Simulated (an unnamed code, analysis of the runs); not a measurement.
# Scatterers in a Ag chain started as a zigzag, part 4 of 5

Which defect blocks the current most, and in which spin?

unnamed code; DFT PBE, plane waves, PAW; relaxation of a chain's period (the session's first sound run).

So far, transmission at the energy nearest the Fermi level, one spin: step 5 (transmission between the leads, 14 atoms, defect one Ag …) 1.84.

## Step 7: Relaxation of the scattering region, 15 atoms, defect Li placed at the side, top site

This step: DFT PBE, plane waves, PAW; relaxation of a junction in a chain, ends held (unnamed code).

System of this step: Ag chain started as a zigzag, Li placed at the side, top site. The cell holds 15 atoms: 14 Ag and 1 Li. Its edges and angles: a = 9.000 Å, b = 7.500 Å, c = 19.146 Å, α = 90.0°, β = 90.0°, γ = 90.0°. Regions: held atoms, 12 atoms (12 Ag); free atoms, 3 atoms (2 Ag and 1 Li). Vacuum lies along a and b. The structure's axis is c.

3 atoms at the defect are free to relax, while 12 stay where the perfect chain has them, so that the ends still repeat as a lead.

Contents of input.yaml:

```yaml
crystal:
  lattice:
    - [9.0, 0.0, 0.0]
    - [0.0, 7.5, 0.0]
    - [0.0, 0.0, 19.1457050376]
  atoms:
    - { symbol: Ag, position: [0.366665248, 0.5, 0.0] }
    - { symbol: Ag, position: [0.633334752, 0.5, 0.071428571] }
    - { symbol: Ag, position: [0.366665248, 0.5, 0.142857143] }
    - { symbol: Ag, position: [0.633334752, 0.5, 0.214285714] }
    - { symbol: Ag, position: [0.366665248, 0.5, 0.285714286] }
    - { symbol: Ag, position: [0.633334752, 0.5, 0.357142857] }
    - { symbol: Ag, position: [0.366665248, 0.5, 0.428571429] }
    - { symbol: Ag, position: [0.633334752, 0.5, 0.5] }
    - { symbol: Ag, position: [0.366665248, 0.5, 0.571428571] }
    - { symbol: Ag, position: [0.633334752, 0.5, 0.642857143] }
    - { symbol: Ag, position: [0.366665248, 0.5, 0.714285714] }
    - { symbol: Ag, position: [0.633334752, 0.5, 0.785714286] }
    - { symbol: Ag, position: [0.366665248, 0.5, 0.857142857] }
    - { symbol: Ag, position: [0.633334752, 0.5, 0.928571429] }
    - { symbol: Li, position: [0.366665248, 0.85308, 0.428571429] }
kpoints:
  mp_grid: { grid: [1, 1, 4] }
scf:
  occupations: { method: fermi_dirac, width: 0.05 }
hamiltonian:
  xc: pbe
relax:
  constraints: [{ sites: [0, 1, 2, 3, 4, 5, 8, 9, 10, 11, 12, 13] }]
  f_tol: 0.03
  max_steps: 40
```

The run is started by

```console
> dft run input.yaml --threads 4 --pin off --max-ram 8192MiB --backend cpu --events-out ev --progress --plain --runs-dir out
```

Numbers of over 12 decimals in the logs are rounded to 6 here.

Output:

```text
[...]
Crystal: 15 atoms, lattice volume = 1292.335 Å³
Basis set: ecut = 420 eV, 25317 PW (Γ), exchange–correlation on 128×108×256 points (8 copies of the dense FFT grid, shifted against one another)
Bands: 162, of which v1, the nominal top of the filled ones, is band 135 counted from 1 (134 counted from 0)
Symmetry: 1 space group operations
k-points: 3 of 4 (time reversal used)
[...]
SCF iter   1: F=—  HF=-106458.823029 eV  |F-HF|=—  |Δ(HF+E_count)|=         —  Δρ=2.22e-3  dr2=5.94e-1  ethr=1.77e-3  ⟨swp⟩=6.7  Hψ=1952  notcnv=0  defer=10
[...]
SCF iter   7: F=-106458.739089 eV  HF=-106458.739091 eV  |F-HF|=2.18e-6  |Δ(HF+E_count)|=   3.41e-6  Δρ=1.32e-5  dr2=4.90e-6  ethr=8.36e-9  ⟨swp⟩=4.0  Hψ=1540  notcnv=0
SCF 1 converged in 7 iterations: F = -106458.739089 eV  dr2 = 4.90e-6
[...]
relax step   1: F+E_penalty+E_count = -106458.73908926 eV  Δ(F+E_penalty+E_count) = +0.000e0 eV  max|allowed force component| = 4.829e-1 eV/Å  Δτ_max = 0.0000 Å  (7 SCF iters, dr2 threshold 2.25e-5 eV, accepted)
[...]
SCF iter   5: F=-106458.831956 eV  HF=-106458.831964 eV  |F-HF|=7.88e-6  |Δ(HF+E_count)|=   1.63e-7  Δρ=2.65e-5  dr2=1.16e-5  ethr=4.78e-9  ⟨swp⟩=4.0  Hψ=1543  notcnv=0
SCF 2 converged in 5 iterations: F = -106458.831956 eV  dr2 = 1.16e-5
relax step   2: F+E_penalty+E_count = -106458.83195567 eV  Δ(F+E_penalty+E_count) = -9.287e-2 eV  max|allowed force component| = 3.618e-1 eV/Å  Δτ_max = 0.1947 Å  (5 SCF iters, dr2 threshold 1.46e-5 eV, accepted)
SCF iter   1: F=—  HF=-106458.897955 eV  |F-HF|=—  |Δ(HF+E_count)|=         —  Δρ=1.11e-3  dr2=2.07e-2  ethr=9.56e-5  ⟨swp⟩=4.0  Hψ=1141  notcnv=0  defer=49
[...]
SCF iter   6: F=-106458.908823 eV  HF=-106458.908826 eV  |F-HF|=2.79e-6  |Δ(HF+E_count)|=   4.54e-6  Δρ=1.08e-5  dr2=4.01e-6  ethr=3.04e-9  ⟨swp⟩=4.0  Hψ=1540  notcnv=0
SCF 3 converged in 6 iterations: F = -106458.908823 eV  dr2 = 4.01e-6
relax step   3: F+E_penalty+E_count = -106458.90882319 eV  Δ(F+E_penalty+E_count) = -7.687e-2 eV  max|allowed force component| = 2.205e-1 eV/Å  Δτ_max = 0.1946 Å  (6 SCF iters, dr2 threshold 8.18e-6 eV, accepted)
[... from here on, the SCF cycles and remarks between the steps are left out ...]
relax step   4: F+E_penalty+E_count = -106458.99109371 eV  Δ(F+E_penalty+E_count) = -8.227e-2 eV  max|allowed force component| = 2.606e-1 eV/Å  Δτ_max = 0.1959 Å  (6 SCF iters, dr2 threshold 1.81e-5 eV, accepted)
relax step   5: F+E_penalty+E_count = -106459.07732329 eV  Δ(F+E_penalty+E_count) = -8.623e-2 eV  max|allowed force component| = 2.816e-1 eV/Å  Δτ_max = 0.1962 Å  (6 SCF iters, dr2 threshold 2.52e-5 eV, accepted)
relax step   6: F+E_penalty+E_count = -106459.15008847 eV  Δ(F+E_penalty+E_count) = -7.277e-2 eV  max|allowed force component| = 2.233e-1 eV/Å  Δτ_max = 0.1951 Å  (5 SCF iters, dr2 threshold 7.93e-5 eV, accepted)
relax step   7: F+E_penalty+E_count = -106459.19485534 eV  Δ(F+E_penalty+E_count) = -4.477e-2 eV  max|allowed force component| = 1.047e-1 eV/Å  Δτ_max = 0.1971 Å  (5 SCF iters, dr2 threshold 3.14e-5 eV, accepted)
relax step   8: F+E_penalty+E_count = -106459.21508594 eV  Δ(F+E_penalty+E_count) = -2.023e-2 eV  max|allowed force component| = 2.471e-2 eV/Å  Δτ_max = 0.1952 Å  (7 SCF iters, dr2 threshold 2.41e-6 eV, accepted)
relax step   9: F+E_penalty+E_count = -106459.21508632 eV  Δ(F+E_penalty+E_count) = -3.820e-7 eV  max|allowed force component| = 2.470e-2 eV/Å  Δτ_max = 0.0000 Å  (4 SCF iters, accepted)
relax step  10: F+E_penalty+E_count = -106459.21852054 eV  Δ(F+E_penalty+E_count) = -3.434e-3 eV  max|allowed force component| = 3.214e-2 eV/Å  Δτ_max = 0.1100 Å  (8 SCF iters, accepted)
relax step  11: F+E_penalty+E_count = -106459.22314321 eV  Δ(F+E_penalty+E_count) = -4.623e-3 eV  max|allowed force component| = 4.271e-2 eV/Å  Δτ_max = 0.1950 Å  (7 SCF iters, dr2 threshold 1.03e-6 eV, accepted)
relax step  12: F+E_penalty+E_count = -106459.22804082 eV  Δ(F+E_penalty+E_count) = -4.898e-3 eV  max|allowed force component| = 3.069e-2 eV/Å  Δτ_max = 0.1929 Å  (7 SCF iters, dr2 threshold 1.82e-6 eV, accepted)
relax step  13: F+E_penalty+E_count = -106459.23131412 eV  Δ(F+E_penalty+E_count) = -3.273e-3 eV  max|allowed force component| = 2.059e-2 eV/Å  Δτ_max = 0.1947 Å  (8 SCF iters, accepted)
SCF iter   1: F=—  HF=-106459.232015 eV  |F-HF|=—  |Δ(HF+E_count)|=         —  Δρ=4.23e-4  dr2=3.59e-3  ethr=1.14e-5  ⟨swp⟩=3.0  Hψ=1006  notcnv=0  defer=53
[...]
SCF iter   7: F=-106459.231774 eV  HF=-106459.231774 eV  |F-HF|=1.15e-8  |Δ(HF+E_count)|=   9.91e-9  Δρ=9.64e-7  dr2=2.78e-8  ethr=3.72e-11  ⟨swp⟩=4.0  Hψ=1536  notcnv=0
SCF 14 converged in 7 iterations: F = -106459.231774 eV  dr2 = 2.78e-8
relax step  14: F+E_penalty+E_count = -106459.23177409 eV  Δ(F+E_penalty+E_count) = -4.600e-4 eV  max|allowed force component| = 1.582e-2 eV/Å  Δτ_max = 0.0672 Å  (7 SCF iters, accepted)
SCF converged after 7 iterations
Free energy (F): -106459.231774 eV
[...]
Internal energy: -106459.155518 eV  (E = F + TS)
E sigma→0 (E₀):  -106459.193646 eV
Entropy (-TS):   -0.076256 eV (-5.084 meV/atom)
Fermi energy:    -0.091604 eV
[...]
--- Forces (eV/Å), atoms counted from 1 ---
  atom   1  Ag    -0.02747939    -0.00095094    -0.00598087
  atom   2  Ag     0.01930847     0.00168665    -0.02407434
  atom   3  Ag    -0.00868165    -0.00236750    -0.02394932
  atom   4  Ag     0.00944899     0.02867911    -0.01775676
  atom   5  Ag    -0.03502740     0.01049016     0.13678215
  atom   6  Ag    -0.02835734    -0.03901019     0.26497882
  atom   7  Ag    -0.00274115    -0.00444526    -0.00521931
  atom   8  Ag    -0.00588005     0.00818175     0.01582232
  atom   9  Ag     0.03588187    -0.03398183    -0.27364805
  atom  10  Ag     0.03393360     0.00685101    -0.14287383
  atom  11  Ag    -0.00926253     0.02778995     0.01781114
  atom  12  Ag     0.00890492    -0.00227354     0.02379455
  atom  13  Ag    -0.01963513     0.00189640     0.02378811
  atom  14  Ag     0.02757045    -0.00089536     0.00553268
  atom  15  Li     0.00206021    -0.00166210     0.00502393
  max |Σ_I F_I| component: 4.39e-5 eV/Å
--- Relaxed structure (14 steps of the walk, 14 accepted, 0 SCFs on fresh bases) ---
  F+E_penalty+E_count = -106459.23177409 eV   max|allowed force component| = 1.582e-2 eV/Å
  atoms:
    - { symbol: Ag, position: [0.366665248, 0.500000, 9.999997311697467e-11] }
    - { symbol: Ag, position: [0.633334752, 0.500000, 0.071429] }
    - { symbol: Ag, position: [0.366665248, 0.500000, 0.1428571431] }
    - { symbol: Ag, position: [0.633334752, 0.500000, 0.214286] }
    - { symbol: Ag, position: [0.366665248, 0.500000, 0.2857142861] }
    - { symbol: Ag, position: [0.633334752, 0.500000, 0.3571428571] }
    - { symbol: Ag, position: [0.356460, 0.444879, 0.428565] }
    - { symbol: Ag, position: [0.643329, 0.443955, 0.499883] }
    - { symbol: Ag, position: [0.366665248, 0.500000, 0.5714285711] }
    - { symbol: Ag, position: [0.633334752, 0.500000, 0.6428571431] }
    - { symbol: Ag, position: [0.366665248, 0.500000, 0.714286] }
    - { symbol: Ag, position: [0.633334752, 0.500000, 0.7857142861] }
    - { symbol: Ag, position: [0.366665248, 0.500000, 0.8571428571] }
    - { symbol: Ag, position: [0.633334752, 0.500000, 0.9285714286] }
    - { symbol: Li, position: [0.500478, 0.723712, 0.463610] }
```

It took 72 s on 4 threads of Intel Xeon Platinum 8559C (Emerald Rapids), shared host; peak memory 2.4 GiB; 4.6 min of CPU time.

Relaxation path:

| step | energy less that of the first step (eV) | largest force component (eV/Å) |
| --- | --- | --- |
| 1 | 0.0000 | 0.4829 |
| 2 | -0.0929 | 0.3618 |
| 3 | -0.1697 | 0.2205 |
| 4 | -0.2520 | 0.2606 |
| 5 | -0.3382 | 0.2816 |
| 6 | -0.4110 | 0.2233 |
| 7 | -0.4558 | 0.1047 |
| 8 | -0.4760 | 0.0247 |
| 9 | -0.4760 | 0.0247 |
| 10 | -0.4794 | 0.0321 |
| 11 | -0.4841 | 0.0427 |
| 12 | -0.4890 | 0.0307 |
| 13 | -0.4922 | 0.0206 |
| 14 | -0.4927 | 0.0158 |

The atoms that moved most (Å):

```csv
atom,dx,dy,dz,length
Li15,1.204,-0.970,0.671,1.686
Ag8,0.090,-0.420,-0.002,0.430
Ag7,-0.092,-0.413,0.000,0.423
```

This step gave:

- energy at zero smearing: -106459.1936 eV

The largest force component on a free atom ends at 0.016 eV/Å, under the limit of 0.03. Li ends nearest to Ag at 2.55 Å, Ag at 2.56 Å, Ag at 2.90 Å and Ag at 2.92 Å.

## Step 8: The open system, 15 atoms, defect Li placed at the side, top site

This step: DFT PBE, plane waves, PAW; transmission of a junction in a chain (unnamed code).

The transmission is computed for this geometry in the same way.

Contents of input.yaml:

```yaml
crystal:
  lattice:
    - [9.0, 0.0, 0.0]
    - [0.0, 7.5, 0.0]
    - [0.0, 0.0, 19.1457050376]
  atoms:
    - { symbol: Ag, position: [0.366665248, 0.5, 1.0e-10] }
    - { symbol: Ag, position: [0.633334752, 0.5, 0.0714285711] }
    - { symbol: Ag, position: [0.366665248, 0.5, 0.1428571431] }
    - { symbol: Ag, position: [0.633334752, 0.5, 0.2142857141] }
    - { symbol: Ag, position: [0.366665248, 0.5, 0.2857142861] }
    - { symbol: Ag, position: [0.633334752, 0.5, 0.3571428571] }
    - { symbol: Ag, position: [0.3564604257, 0.4448787184, 0.4285645687] }
    - { symbol: Ag, position: [0.6433288806, 0.4439547594, 0.4998830247] }
    - { symbol: Ag, position: [0.366665248, 0.5, 0.5714285711] }
    - { symbol: Ag, position: [0.633334752, 0.5, 0.6428571431] }
    - { symbol: Ag, position: [0.366665248, 0.5, 0.7142857141] }
    - { symbol: Ag, position: [0.633334752, 0.5, 0.7857142861] }
    - { symbol: Ag, position: [0.366665248, 0.5, 0.8571428571] }
    - { symbol: Ag, position: [0.633334752, 0.5, 0.9285714286] }
    - { symbol: Li, position: [0.5004780694, 0.723711995, 0.4636104504] }
kpoints:
  mp_grid: { grid: [1, 1, 7] }
scf:
  occupations: { method: fermi_dirac, width: 0.05 }
hamiltonian:
  xc: pbe
output:
  transmission:
    e_range: [-2, 2]
    de: 0.035
    kmesh: [1, 1]
    reduced_basis: true
    leads: [[12, 0]]
  dos: { projected: true, e_range: [-4, 3] }
  write_potential: true
  write_density: true
  volumetric_format: npy
```

Output:

```text
[...]
Crystal: 15 atoms, lattice volume = 1292.335 Å³
Basis set: ecut = 420 eV, 25317 PW (Γ)
Bands: 162, of which v1, the nominal top of the filled ones, is band 135 counted from 1 (134 counted from 0)
Symmetry: 1 space group operations
[...]
k-points: 4 of 7 (time reversal used)
[...]
SCF iter   1: F=—  HF=-106459.261122 eV  |F-HF|=—  |Δ(HF+E_count)|=         —  Δρ=1.47e-3  dr2=1.15e-1  ethr=1.77e-3  ⟨swp⟩=6.0  Hψ=2569  notcnv=0  defer=24
[...]
SCF iter   8: F=-106459.257331 eV  HF=-106459.257331 eV  |F-HF|=2.54e-8  |Δ(HF+E_count)|=   9.04e-8  Δρ=1.82e-6  dr2=6.71e-8  ethr=3.72e-11  ⟨swp⟩=12.2  Hψ=2947  notcnv=0
SCF 1 converged in 8 iterations: F = -106459.257331 eV  dr2 = 6.71e-8
[...]
transmission: 25 of 150 steps passed
transmission: 50 of 150 steps passed
[...]
transmission: 150 of 150 steps passed
[...]
SCF converged after 8 iterations
Free energy (F): -106459.257331 eV
[...]
Internal energy: -106459.198660 eV  (E = F + TS)
E sigma→0 (E₀):  -106459.227995 eV
Entropy (-TS):   -0.058672 eV (-3.911 meV/atom)
Fermi energy:    -0.106538 eV
[...]
--- Band table (eV) ---
  k-point 0: bands = [... 131 lower, -1.7342, -0.6567, -0.1503, -0.0794, 0.6296, 0.6752, 1.0356, 1.0641, ... 23 higher]
  k-point 1: bands = [... 131 lower, -1.4924, -0.6523, -0.2189, 0.0083, 0.2373, 0.8430, 1.0669, 1.2182, ... 23 higher]
  k-point 2: bands = [... 131 lower, -1.2059, -0.6414, -0.2907, -0.1600, 0.1395, 0.6471, 1.2197, 1.5340, ... 23 higher]
  k-point 3: bands = [... 131 lower, -0.8859, -0.6314, -0.5358, -0.3320, 0.2832, 0.4714, 1.2361, 1.7323, ... 23 higher]
--- Transmission ---
  basis      : 595 plane waves across, 25 finite elements along
  points     : 1, standing for a mesh of 1 x 1
[...]
filled         : 12.2 meV under the level at which it is neutral
    channels       : 2.000000e0 a spin
[...]
junction   : crystal 0 to crystal 0, -0.68 to 15.73 Å
    transmission   : 1.918655e0 a spin
[...]
conductance    : 2.2001e14 S/m² at 300 K (2.2000e14 on every other energy)
[...]
resistance     : 1.8945e-4 Ω µm² beyond half of each lead's own
```

Wall time 62 s (4 threads); peak memory 3.5 GiB; 3.6 min of CPU time.

Numbers from this step:

* energy at zero smearing: -106459.2280 eV
* transmission at the energy nearest the Fermi level, one spin: 1.919
* step of the lead's Hamiltonian: 83.3 meV
* conductance of the junction: 1.917 G₀

The transmission, one spin by energy, zero at the Fermi level:

```
energy (eV)  transmission, one spin
     -2.000                   0.993
     -1.895                   0.996
     -1.790                   0.997
     -1.685                   0.999
     -1.615                   0.999
     -1.510                   0.999
     -1.405                   1.000
     -1.300                   1.000
     -1.195                   1.000
     -1.090                   1.000
     -0.985                   1.000
     -0.915                   1.000
     -0.810                   1.000
     -0.705                   1.000
     -0.600                   1.000
     -0.495                   1.000
     -0.390                   1.000
     -0.285                    1.12
     -0.215                    1.68
     -0.110                    1.87
     -0.005                    1.92
      0.100                    1.93
      0.205                    1.94
      0.310                    1.94
      0.415                    1.94
      0.485                    1.95
      0.590                    1.95
      0.695                    1.96
      0.800                    1.97
      0.905                    1.98
      1.010                    1.98
      1.115                    1.99
      1.185                    2.00
      1.220                    2.00
      1.290                    1.94
      1.395                    1.74
      1.500                    1.92
      1.605                    1.94
      1.710                    1.95
      1.815                    1.95
      1.885                    1.95
```

The open channels of the lead, one spin by energy, zero at the Fermi level:

| energy (eV) | open channels of the lead, one spin |
| --- | --- |
| -2.000 | 1 |
| -1.895 | 1 |
| -1.790 | 1 |
| -1.685 | 1 |
| -1.615 | 1 |
| -1.510 | 1 |
| -1.405 | 1 |
| -1.300 | 1 |
| -1.195 | 1 |
| -1.090 | 1 |
| -0.985 | 1 |
| -0.915 | 1 |
| -0.810 | 1 |
| -0.705 | 1 |
| -0.600 | 1 |
| -0.495 | 1 |
| -0.390 | 1 |
| -0.285 | 2 |
| -0.215 | 2 |
| -0.110 | 2 |
| -0.005 | 2 |
| 0.100 | 2 |
| 0.205 | 2 |
| 0.310 | 2 |
| 0.415 | 2 |
| 0.485 | 2 |
| 0.590 | 2 |
| 0.695 | 2 |
| 0.800 | 2 |
| 0.905 | 2 |
| 1.010 | 2 |
| 1.115 | 2 |
| 1.185 | 2 |
| 1.290 | 2 |
| 1.395 | 2 |
| 1.500 | 2 |
| 1.605 | 2 |
| 1.710 | 2 |
| 1.815 | 2 |
| 1.885 | 2 |

Projected DOS an atom over height of the atomic layer and energy from the Fermi level. Layers: Ag Ag Ag Ag Ag Ag Ag Li Ag Ag Ag Ag Ag Ag Ag (hydrogen named only where alone); broadened by a Gaussian of 0.15 eV, since few k-points sample the long cell.

Ten even steps from '_' (0.00 states/eV) to '@' (7.79 states/eV), each cell a mean:
```
______________..______________
______________________________
______________________________
______________________________
______________________________
______________________________
______________________________
______________________________
____________..__..____________
______________________________
______________________________
______________________________
______________________________
______________________________
______________________________
..........__________..........
------::::....__..::::::------
##**++++==--::__::--==++++**##
@@@@@@@@@@**==__==**@@@@@@@@@@
++****##%%@@##__##@@%%##****++
--------==**@@__@@**==--------
::::::::::--**__**--::::::::::
```
Columns: height of the atomic layer (Å) from 1.9e-9 to 17.8 (not evenly spaced); rows upwards: energy from the Fermi level (eV) from -3.98 to 1.47.

The conductance is 1.92 G₀, with 2 channels a spin open in the lead. The lead's Hamiltonian steps by 83.3 meV, which the program calls too much for a lead.

## Step 9: Conductance and thermopower from T(E), 15 atoms

This step: Landauer integrals over the computed T(E), interpolated linearly between its energies (analysis of the runs above).

This step gave:

- conductance at 300 K, interpolated from T(E): 1.916 G₀
- thermopower at 300 K: -1.037 μV/K
- Lorenz number over L0: 0.9927

T(E) held rigid; rough near sharp steps of T(E). The conductance at 300 K by shift of the leads' level:

| shift of the leads' level (eV) | conductance at 300 K (G₀) |
| --- | --- |
| -1.65 | 0.999 |
| -1.55 | 0.999 |
| -1.40 | 1.000 |
| -1.30 | 1.000 |
| -1.20 | 1.000 |
| -1.10 | 1.000 |
| -0.95 | 1.000 |
| -0.85 | 1.000 |
| -0.75 | 1.000 |
| -0.65 | 1.000 |
| -0.50 | 1.000 |
| -0.40 | 1.01 |
| -0.30 | 1.17 |
| -0.15 | 1.80 |
| -0.05 | 1.90 |
| 0.05 | 1.93 |
| 0.15 | 1.93 |
| 0.30 | 1.94 |
| 0.40 | 1.94 |
| 0.50 | 1.95 |
| 0.65 | 1.96 |
| 0.75 | 1.96 |
| 0.85 | 1.97 |
| 0.95 | 1.98 |
| 1.10 | 1.99 |
| 1.20 | 1.98 |
| 1.30 | 1.75 |
| 1.40 | 1.69 |
| 1.55 | 1.93 |
| 1.65 | 1.94 |

T(E) held rigid; rough near sharp steps of T(E). The thermopower at 300 K by shift of the leads' level:

shift of the leads' level (eV), thermopower at 300 K (μV/K) and a bar from the least value:
```
     -1.6        0.0 ##########################
     -1.4        0.0 ##########################
     -1.2        0.0 ##########################
     -1.0        0.0 ##########################
     -0.8        0.0 ##########################
     -0.6        0.0 ##########################
     -0.4       -2.6 ######################
     -0.2      -15.9 
      0.0       -1.0 #########################
      0.2       -0.1 ##########################
      0.4       -0.2 ##########################
      0.6       -0.3 ##########################
      0.8       -0.3 ##########################
      1.0       -0.3 ##########################
      1.2        2.2 ##############################
      1.4      -12.0 ######
      1.6       -0.7 #########################
```

The two levels move by half the bias each and T(E) is held rigid. Table of current from the zero-bias T(E) by bias:

```
bias (V)  current from the zero-bias T(E) (μA)
   0.000                                     0
   0.100                                  14.8
   0.200                                  29.6
   0.300                                  44.2
   0.400                                  58.5
   0.500                                  72.0
   0.600                                  84.5
   0.700                                  96.2
   0.800                                   108
   0.900                                   119
   1.000                                   131
   1.100                                   142
   1.200                                   153
   1.300                                   165
   1.400                                   176
   1.500                                   188
   1.600                                   199
   1.700                                   211
   1.800                                   222
   1.900                                   234
   2.000                                   245
```

The thermopower is -1.04 μV/K. The Lorenz ratio is 0.99, where the Wiedemann-Franz law gives 1. Moving the level by up to 0.1 eV either way gives -3.9 to -0.32 μV/K.

[end of part 4 of 5]

[Logs are printed without paths, hosts, clocks, repeated set-up lines and the standing remarks that a program may print on its own settings, such as how far it seeks lower states.]

[Hosts, paths, dates, database ids (printed as entryN), source tags and the programs' standing remarks are cut or masked in the printed files.]
